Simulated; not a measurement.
# How settings change the result for liquid Cu at 1420 K (187 atoms), part 2 of 3

One fixed geometry of liquid Cu at 1420 K (187 atoms) is solved on a ladder of settings. A setting counts as converged where the r.m.s. difference of forces stays under 1 % of the r.m.s. force.

Kohn-Sham DFT, PBE, PAW (set soft_2), plane waves.

The cell: 187 Cu. The network of bonds at the start is that of the classical potential that made the cell. Sampling is at Γ alone, for a cell whose shortest periodic width is 14 Å.

So far. Step 3 (Support functions high): Forces differ from the reference by 1.2 meV/Å r.m.s., 0.13 % of their size, well within a tolerance of 1 %; the energy by -3.5 meV/atom. It took 46 min and 33 cycles; the reference's time can't be set against it, since the two runs asked for unlike analyses. Step 4 (Dispersion D3(BJ)+ATM): Forces differ from the reference by 6.6 meV/Å r.m.s., 0.73 % of their size; the pressure by -5.1 GPa.

## (5) Functional RPBE

This functional strengthens the gradient correction of exchange, which tends to weaken binding against PBE.

This step: Kohn-Sham DFT, RPBE, PAW (set soft_2), plane waves.

Input file input.yaml:

```yaml
crystal:
  lattice:
    - [13.53, 0.0, 0.0]
    - [0.0, 13.53, 0.0]
    - [0.0, 0.0, 13.53]
  atoms:
    [... the 187 atom lines of step 2 ...]
kpoints:
  mp_grid: { grid: [1, 1, 1] }
hamiltonian:
  xc: rpbe
scf:
  occupations: { method: methfessel_paxton, width: 0.15 }
output:
  forces: true
  stress: true
  populations: intrinsic
  dos:
    method: { smearing: { sigma: 0.08 } }
    de: 0.1
    projected: { site_lists: { Cu: [Cu] } }
  eigenvalues: true
```

The run is started by

```bash
dft run input.yaml --threads 8 --pin off --max-ram 31232MiB --backend cpu --events-out ev --progress --plain --runs-dir out
```

Numbers of over 12 decimals in the logs are rounded to 6 here.

Log:

```text
[...]
Crystal: 187 atoms, lattice volume = 2476.814 Å³
Basis set: ecut = 420 eV, 48489 PW (Γ), exchange–correlation on 192×192×192 points (8 copies of the dense FFT grid, shifted against one another)
Bands: 2132, of which v1, the nominal top of the filled ones, is band 1777 counted from 1 (1776 counted from 0)
Symmetry: 1 space group operations
[...]
k-points: 1
[...]
SCF iter   1: F=—  HF=-1239825.158810 eV  |F-HF|=—  |Δ(HF+E_count)|=         —  Δρ=1.17e-2  dr2=2.12e0  ethr=1.77e-3  ⟨swp⟩=5.0  Hψ=7212  notcnv=0  defer=198
[...]
SCF iter  11: F=—  HF=-1239824.793737 eV  |F-HF|=—  |Δ(HF+E_count)|=   9.36e-8  S|Δr|=    0.00e0  Δρ=1.35e-6  dr2=1.39e-7  ethr=3.20e-11  ⟨swp⟩=2.0  Hψ=3598  notcnv=0  defer=171
SCF iter  12: F=-1239824.793737 eV  HF=-1239824.793737 eV  |F-HF|=3.10e-8  |Δ(HF+E_count)|=   5.36e-9  S|Δr|=    0.00e0  Δρ=9.73e-7  dr2=2.94e-8  ethr=2.81e-12  ⟨swp⟩=7.0  Hψ=8280  notcnv=0
SCF 1 converged in 12 iterations: F = -1239824.793737 eV  dr2 = 2.94e-8
[...]
SCF converged after 12 iterations
[...]
Free energy (F): -1239824.793737 eV
[...]
Internal energy: -1239824.870390 eV  (E = F + TS)
E sigma→0 (E₀):  -1239824.812900 eV
Entropy (-TS):   0.076653 eV (0.410 meV/atom)
Fermi energy:    14.863589 eV
[...]
Σ components = -1239824.793737   (vs F -1239824.793737, Δ=0.00e0)
--- Forces (eV/Å), atoms counted from 1 ---
  atom   1  Cu     0.32327995    -0.23155120     0.85015424
  atom   2  Cu    -0.48141710     0.15942446     0.11116529
  atom   3  Cu    -0.09503317    -1.74060983     0.44647318
  atom   4  Cu     0.78983266    -1.22599747     1.55605050
[...]
atom 187  Cu     2.11042058    -0.06319476    -0.32958190
  max |Σ_I F_I| component: 1.88e-5 eV/Å
--- Stress (GPa, compression-positive) ---
        4.882474       0.055492       0.654680
        0.055492       5.320018      -0.891331
        0.654680      -0.891331       5.566090
  P = ⅓ Tr σ = 5.2562 GPa (52.562 kbar)
--- Band table (eV) ---
[...]
--- intrinsic populations: 187 sites ---
  site symbol       q [e]
     0     Cu     18.9801
     1     Cu     18.9960
     2     Cu     18.9908
[...]
186     Cu     19.0318
  spilling = -0.000000 (of n_electrons = 3553.000000)
```

Run time: 6.2 min. Hardware: 8 threads of Arm Neoverse V1, shared host; peak memory 12 GiB.

Forces differ from the reference by 47 meV/Å r.m.s., 5.1 % of their size; the pressure by +4.2 GPa.

## (6) Own harder PAW set (700 eV)

Another set of potentials is tried, to see how much of the result hangs on them. Both sets freeze the same number of core electrons. Besides, the cutoff goes from 420 to 700 eV.

This step: Kohn-Sham DFT, PBE, PAW (dft set), plane waves.

input.yaml, the sections that differ from step 5:

```yaml
hamiltonian:
  xc: pbe
  pseudopotentials: { kind: paw, source: dft }
output:
  forces: true
  stress: true
  populations: true
  dos:
    method: { smearing: { sigma: 0.1 } }
    de: 0.1
    projected: { site_lists: { Cu: [Cu] } }
  eigenvalues: true
# crystal, kpoints, scf: as in step 5
```

Log:

```text
[...]
Crystal: 187 atoms, lattice volume = 2476.814 Å³
Basis set: ecut = 700 eV, 104199 PW (Γ), exchange–correlation on 240×240×240 points (8 copies of the dense FFT grid, shifted against one another)
Bands: 2132, of which v1, the nominal top of the filled ones, is band 1777 counted from 1 (1776 counted from 0)
Symmetry: 1 space group operations
[...]
k-points: 1
[...]
SCF iter   1: F=—  HF=-1238986.730826 eV  |F-HF|=—  |Δ(HF+E_count)|=         —  Δρ=2.00e-1  dr2=7.19e2  ethr=3.10e-3  ⟨swp⟩=4.0  Hψ=6305  notcnv=0  defer=165
[...]
SCF iter  12: F=—  HF=-1238843.977849 eV  |F-HF|=—  |Δ(HF+E_count)|=   1.03e-7  S|Δr|=    0.00e0  Δρ=3.54e-6  dr2=4.11e-7  ethr=6.11e-11  ⟨swp⟩=2.0  Hψ=3596  notcnv=0  defer=311
SCF iter  13: F=-1238843.977849 eV  HF=-1238843.977849 eV  |F-HF|=6.87e-8  |Δ(HF+E_count)|=   5.47e-8  S|Δr|=    0.00e0  Δρ=1.18e-6  dr2=8.47e-8  ethr=2.81e-12  ⟨swp⟩=9.0  Hψ=9968  notcnv=0
SCF 1 converged in 13 iterations: F = -1238843.977849 eV  dr2 = 8.47e-8
[...]
SCF converged after 13 iterations
[...]
Free energy (F): -1238843.977849 eV
[...]
Internal energy: -1238844.055732 eV  (E = F + TS)
E sigma→0 (E₀):  -1238843.997320 eV
Entropy (-TS):   0.077883 eV (0.416 meV/atom)
Fermi energy:    15.040717 eV
[...]
Σ components = -1238843.977849   (vs F -1238843.977849, Δ=0.00e0)
--- Forces (eV/Å), atoms counted from 1 ---
  atom   1  Cu     0.30184064    -0.17499005     0.80810812
  atom   2  Cu    -0.46641463     0.15489916     0.10959369
  atom   3  Cu    -0.06536133    -1.68852961     0.45626867
  atom   4  Cu     0.77917338    -1.19919598     1.46587976
[...]
atom 187  Cu     2.04505300    -0.06937558    -0.30332417
  max |Σ_I F_I| component: 1.42e-5 eV/Å
--- Stress (GPa, compression-positive) ---
        0.702351       0.047828       0.626805
        0.047828       1.159351      -0.860052
        0.626805      -0.860052       1.345334
  P = ⅓ Tr σ = 1.0690 GPa (10.690 kbar)
--- Band table (eV) ---
[...]
--- Löwdin populations: 187 sites ---
  site symbol       q [e]
     0     Cu     18.8394
     1     Cu     18.8539
     2     Cu     18.8700
[...]
186     Cu     18.8906
  spilling = 0.007167 (of n_electrons = 3553.000000)
```

The job ended after 14 min (8 threads; peak memory 16 GiB; 1.9 h of CPU time).

Keys that differ from the reference: hamiltonian.pseudopotentials.kind = "paw" and hamiltonian.pseudopotentials.source = "dft".

Forces differ from the reference by 3.8 meV/Å r.m.s., 0.42 % of their size; the pressure by +0.025 GPa. It took 14 min and 13 cycles; the reference's time can't be set against it, since the two runs asked for unlike analyses.

## (7) Functional r2SCAN (500 eV)

The meta-GGA r2SCAN uses the kinetic energy density as well as the density and its gradient. Besides, the cutoff goes from 420 to 500 eV.

This step: Kohn-Sham DFT, r2SCAN, PAW (set soft_2), plane waves.

Edit input.yaml of step 6 so:

```diff
@@ -10,4 +10,3 @@
 hamiltonian:
-  xc: pbe
-  pseudopotentials: { kind: paw, source: dft }
+  xc: r2scan
 scf:
```

Log:

```text
[...]
Crystal: 187 atoms, lattice volume = 2476.814 Å³
Basis set: ecut = 500 eV, 62741 PW (Γ), exchange–correlation on 400×400×400 points (64 copies of the dense FFT grid, shifted against one another)
Bands: 2132, of which v1, the nominal top of the filled ones, is band 1777 counted from 1 (1776 counted from 0)
Symmetry: 1 space group operations
[...]
k-points: 1
[...]
SCF iter   1: F=—  HF=-1239984.167012 eV  |F-HF|=—  |Δ(HF+E_count)|=         —  Δρ=4.22e-2  dr2=2.54e1  dr2_τ=2.31e-1  ethr=1.77e-3  ⟨swp⟩=5.0  Hψ=7247  notcnv=0  defer=190
[...]
SCF iter  18: F=—  HF=-1239979.749657 eV  |F-HF|=—  |Δ(HF+E_count)|=   7.36e-8  S|Δr|=    0.00e0  Δρ=3.04e-6  dr2=2.10e-7  dr2_τ=1.02e-9  ethr=2.81e-12  ⟨swp⟩=8.0  Hψ=8512  notcnv=0
SCF iter  19: F=-1239979.749657 eV  HF=-1239979.749657 eV  |F-HF|=3.49e-9  |Δ(HF+E_count)|=   2.07e-8  S|Δr|=    0.00e0  Δρ=8.70e-7  dr2=3.25e-8  dr2_τ=2.17e-10  ethr=2.81e-12  ⟨swp⟩=2.0  Hψ=5569  notcnv=0
SCF 1 converged in 19 iterations: F = -1239979.749657 eV  dr2 = 3.25e-8
[...]
SCF converged after 19 iterations
[...]
Free energy (F): -1239979.749657 eV
[...]
Internal energy: -1239979.824923 eV  (E = F + TS)
E sigma→0 (E₀):  -1239979.768473 eV
Entropy (-TS):   0.075267 eV (0.402 meV/atom)
Fermi energy:    14.553398 eV
[...]
Σ components = -1239979.749657   (vs F -1239979.749657, Δ=0.00e0)
--- Forces (eV/Å), atoms counted from 1 ---
  atom   1  Cu     0.27801321    -0.10616959     0.73277358
  atom   2  Cu    -0.43344324     0.14302791     0.10964664
  atom   3  Cu    -0.02618131    -1.54942376     0.43350925
  atom   4  Cu     0.73611363    -1.13912231     1.31742246
[...]
atom 187  Cu     1.91110768    -0.05232812    -0.26656127
  max |Σ_I F_I| component: 2.20e-5 eV/Å
--- Stress (GPa, compression-positive) ---
       -4.687185       0.026845       0.563625
        0.026845      -4.217862      -0.816633
        0.563625      -0.816633      -4.073285
  P = ⅓ Tr σ = -4.3261 GPa (-43.261 kbar)
--- Band table (eV) ---
[...]
--- Löwdin populations: 187 sites ---
  site symbol       q [e]
     0     Cu     18.8360
     1     Cu     18.8530
     2     Cu     18.8710
[...]
186     Cu     18.8906
  spilling = 0.007247 (of n_electrons = 3553.000000)
```

The job ended after 13 min (8 threads; peak memory 17 GiB; 1.7 h of CPU time).

Forces differ from the reference by 75 meV/Å r.m.s., 8.3 % of their size; the pressure by -5.4 GPa. It took 13 min and 19 cycles; the reference's time can't be set against it, since the two runs asked for unlike analyses.

## (8) Cutoff 500 eV

The basis is enlarged, to see how much basis error the reference still holds. It goes from 420 to 500 eV.

This step: Kohn-Sham DFT, PBE, PAW (set soft_2), plane waves.

Edit input.yaml of step 7 so:

```diff
@@ -10,3 +10,3 @@
 hamiltonian:
-  xc: r2scan
+  xc: pbe
 scf:
@@ -16,3 +16,3 @@
   stress: true
-  populations: true
+  populations: intrinsic
   dos:
@@ -22 +22,3 @@
   eigenvalues: true
+basis:
+  ecutwfc: "500 eV"
```

Log:

```text
[...]
Crystal: 187 atoms, lattice volume = 2476.814 Å³
Basis set: ecut = 500 eV, 62741 PW (Γ), exchange–correlation on 200×200×200 points (8 copies of the dense FFT grid, shifted against one another)
Bands: 2132, of which v1, the nominal top of the filled ones, is band 1777 counted from 1 (1776 counted from 0)
Symmetry: 1 space group operations
[...]
k-points: 1
[...]
SCF iter   1: F=—  HF=-1238852.316904 eV  |F-HF|=—  |Δ(HF+E_count)|=         —  Δρ=4.15e-3  dr2=5.99e-1  ethr=1.77e-3  ⟨swp⟩=5.0  Hψ=7242  notcnv=0  defer=165
[...]
SCF iter  11: F=—  HF=-1238852.252193 eV  |F-HF|=—  |Δ(HF+E_count)|=   2.21e-7  S|Δr|=    0.00e0  Δρ=2.46e-6  dr2=3.00e-7  ethr=4.36e-11  ⟨swp⟩=2.0  Hψ=3597  notcnv=0  defer=165
SCF iter  12: F=-1238852.252193 eV  HF=-1238852.252193 eV  |F-HF|=7.64e-8  |Δ(HF+E_count)|=   3.21e-8  S|Δr|=    0.00e0  Δρ=1.58e-6  dr2=6.80e-8  ethr=2.81e-12  ⟨swp⟩=7.0  Hψ=7986  notcnv=0
SCF 1 converged in 12 iterations: F = -1238852.252193 eV  dr2 = 6.80e-8
[...]
SCF converged after 12 iterations
[...]
Free energy (F): -1238852.252193 eV
[...]
Internal energy: -1238852.330078 eV  (E = F + TS)
E sigma→0 (E₀):  -1238852.271664 eV
Entropy (-TS):   0.077885 eV (0.416 meV/atom)
Fermi energy:    14.707278 eV
[...]
Σ components = -1238852.252193   (vs F -1238852.252193, Δ=0.00e0)
--- Forces (eV/Å), atoms counted from 1 ---
  atom   1  Cu     0.30115762    -0.17496170     0.80475450
  atom   2  Cu    -0.46518825     0.15429678     0.10934518
  atom   3  Cu    -0.06579749    -1.68104805     0.45357760
  atom   4  Cu     0.77549014    -1.19498880     1.45989556
[...]
atom 187  Cu     2.03805092    -0.06783083    -0.30354162
  max |Σ_I F_I| component: 2.12e-5 eV/Å
--- Stress (GPa, compression-positive) ---
        0.665075       0.047576       0.624374
        0.047576       1.121180      -0.857271
        0.624374      -0.857271       1.306471
  P = ⅓ Tr σ = 1.0309 GPa (10.309 kbar)
--- Band table (eV) ---
[...]
--- intrinsic populations: 187 sites ---
  site symbol       q [e]
     0     Cu     18.9799
     1     Cu     18.9961
     2     Cu     18.9908
[...]
186     Cu     19.0307
  spilling = 0.000000 (of n_electrons = 3553.000000)
```

It took 7.9 min on 8 threads; peak memory 14 GiB.

Forces differ from the reference by 0.91 meV/Å r.m.s., 0.100 % of their size, well within a tolerance of 1 %; the energy by -2.7 meV/atom.

## (9) Cutoff 200 eV

The basis is cut, and this run measures the price in accuracy. It goes from 420 to 200 eV.

Edit input.yaml of step 8 so:

```diff
@@ -16,3 +16,3 @@
   stress: true
-  populations: intrinsic
+  populations: true
   dos:
@@ -23,2 +23,2 @@
 basis:
-  ecutwfc: "500 eV"
+  ecutwfc: "200 eV"
```

Log:

```text
Warning: basis.ecutwfc = 200 eV is below the records' recommended 420 eV, and the density's cutoff is lower with it unless basis.ecutrho_ratio is high enough to keep the records' density cutoff: compare with a run at a higher cutoff
[...]
Crystal: 187 atoms, lattice volume = 2476.814 Å³
Basis set: ecut = 200 eV, 15895 PW (Γ), exchange–correlation on 128×128×128 points (8 copies of the dense FFT grid, shifted against one another)
Bands: 2132, of which v1, the nominal top of the filled ones, is band 1777 counted from 1 (1776 counted from 0)
Symmetry: 1 space group operations
[...]
k-points: 1
[...]
SCF iter   1: F=—  HF=-1236481.224560 eV  |F-HF|=—  |Δ(HF+E_count)|=         —  Δρ=2.17e-1  dr2=4.62e2  ethr=1.77e-3  ⟨swp⟩=5.0  Hψ=5996  notcnv=0
[...]
SCF iter  14: F=-1235974.305231 eV  HF=-1235974.305231 eV  |F-HF|=1.19e-8  |Δ(HF+E_count)|=   6.99e-7  S|Δr|=    0.00e0  Δρ=1.27e-6  dr2=2.81e-8  ethr=2.81e-12  ⟨swp⟩=6.0  Hψ=8914  notcnv=0
SCF 1 converged in 14 iterations: F = -1235974.305231 eV  dr2 = 2.81e-8
[...]
SCF converged after 14 iterations
[...]
Free energy (F): -1235974.305231 eV
[...]
Internal energy: -1235974.386152 eV  (E = F + TS)
E sigma→0 (E₀):  -1235974.325461 eV
Entropy (-TS):   0.080921 eV (0.433 meV/atom)
Fermi energy:    14.207609 eV
[...]
--- Forces (eV/Å), atoms counted from 1 ---
  atom   1  Cu    -0.18943840     1.05016616     1.08670421
  atom   2  Cu    -1.10993821    -0.09913414     0.09219706
  atom   3  Cu    -0.02842305    -2.82808011     1.10577357
  atom   4  Cu     1.60890951    -2.31724183     1.65922934
  atom   5  Cu     1.23336206    -2.50674300     3.82103227
  atom   6  Cu     0.66807578    -0.20656733    -0.22799678
  atom   7  Cu     1.05318918     0.78198157    -0.06702542
  atom   8  Cu    -0.58809715    -5.77671956     0.93401968
  atom   9  Cu    -0.70812689    -0.12101766     0.31556662
  atom  10  Cu    -0.49965987    -0.10476391     0.29010085
  atom  11  Cu     0.21036274    -0.74516536     0.16279543
  atom  12  Cu     0.11111951    -2.63531168     1.22867599
  atom  13  Cu    -3.46463080     0.91436849     0.31253311
  atom  14  Cu     3.15528205    -2.89882769     1.07894314
[...]
atom 186  Cu    -0.62075042     1.73498154     2.56084679
  atom 187  Cu     3.10603606    -0.89396631    -0.30424655
  max |Σ_I F_I| component: 1.44e-3 eV/Å
--- Stress (GPa, compression-positive) ---
        2.256123       0.274835       0.917287
        0.274835       3.113868      -0.893268
        0.917287      -0.893268       3.454123
  P = ⅓ Tr σ = 2.9414 GPa (29.414 kbar)
--- Band table (eV) ---
[...]
--- Löwdin populations: 187 sites ---
  site symbol       q [e]
     0     Cu     18.8426
     1     Cu     18.8730
     2     Cu     18.8566
[...]
186     Cu     18.8941
  spilling = 0.007147 (of n_electrons = 3553.000000)
```

Wall time 3.5 min (8 threads); peak memory 5 GiB.

The program notes that the cutoff lies under the one recommended for these potentials.

Forces differ from the reference by 455 meV/Å r.m.s., 50 % of their size, far over a tolerance of 1 %; the energy by +15387 meV/atom and the pressure by +1.9 GPa. The setting is coarser than the default on purpose.

## (10) What each setting buys

Differences are against the plane-wave reference (Kohn-Sham DFT, PBE, PAW (set soft_2), plane waves), whose r.m.s. force component is 0.908 eV/Å. Energies are set beside the reference only for runs with its functional, potentials and electron count. The program adds a Pulay correction for the finite basis to its stress, so pressure follows the cutoff otherwise than in a code without one. Times are for 8 threads of Arm Neoverse V1, shared host. The reference's time includes grids, which some other runs skip.

```
                        run  Δ force, r.m.s. (meV/Å)  share of r.m.s. force (%)  Δ energy (meV/atom)  Δ pressure (GPa)  cycles     time  host memory (GiB)
                  reference                        -                          -                    -                 -      12  6.7 min                 12
     support functions high                     1.17                      0.129                -3.53            -0.019      33   46 min                 15
      dispersion D3(BJ)+ATM                     6.60                      0.726                    -             -5.12      12  6.3 min                 12
            functional RPBE                     46.6                       5.13                    -              4.21      12  6.2 min                 12
own harder PAW set (700 eV)                     3.79                      0.418                    -            0.0248      13   14 min                 16
 functional r2SCAN (500 eV)                     75.1                       8.27                    -             -5.37      19   13 min                 17
              cutoff 500 eV                    0.906                     0.0997                -2.66           -0.0133      12  7.9 min                 14
              cutoff 200 eV                      455                       50.1                15387              1.90      14  3.5 min                5.0
```

[end of part 2 of 3]

[Logs are printed without paths, hosts, clocks, repeated set-up lines and the standing remarks that a program may print on its own settings, such as how far it seeks lower states.]

[Hosts, paths, dates, database ids (printed as entryN), source tags and the programs' standing remarks are cut or masked in the printed files.]
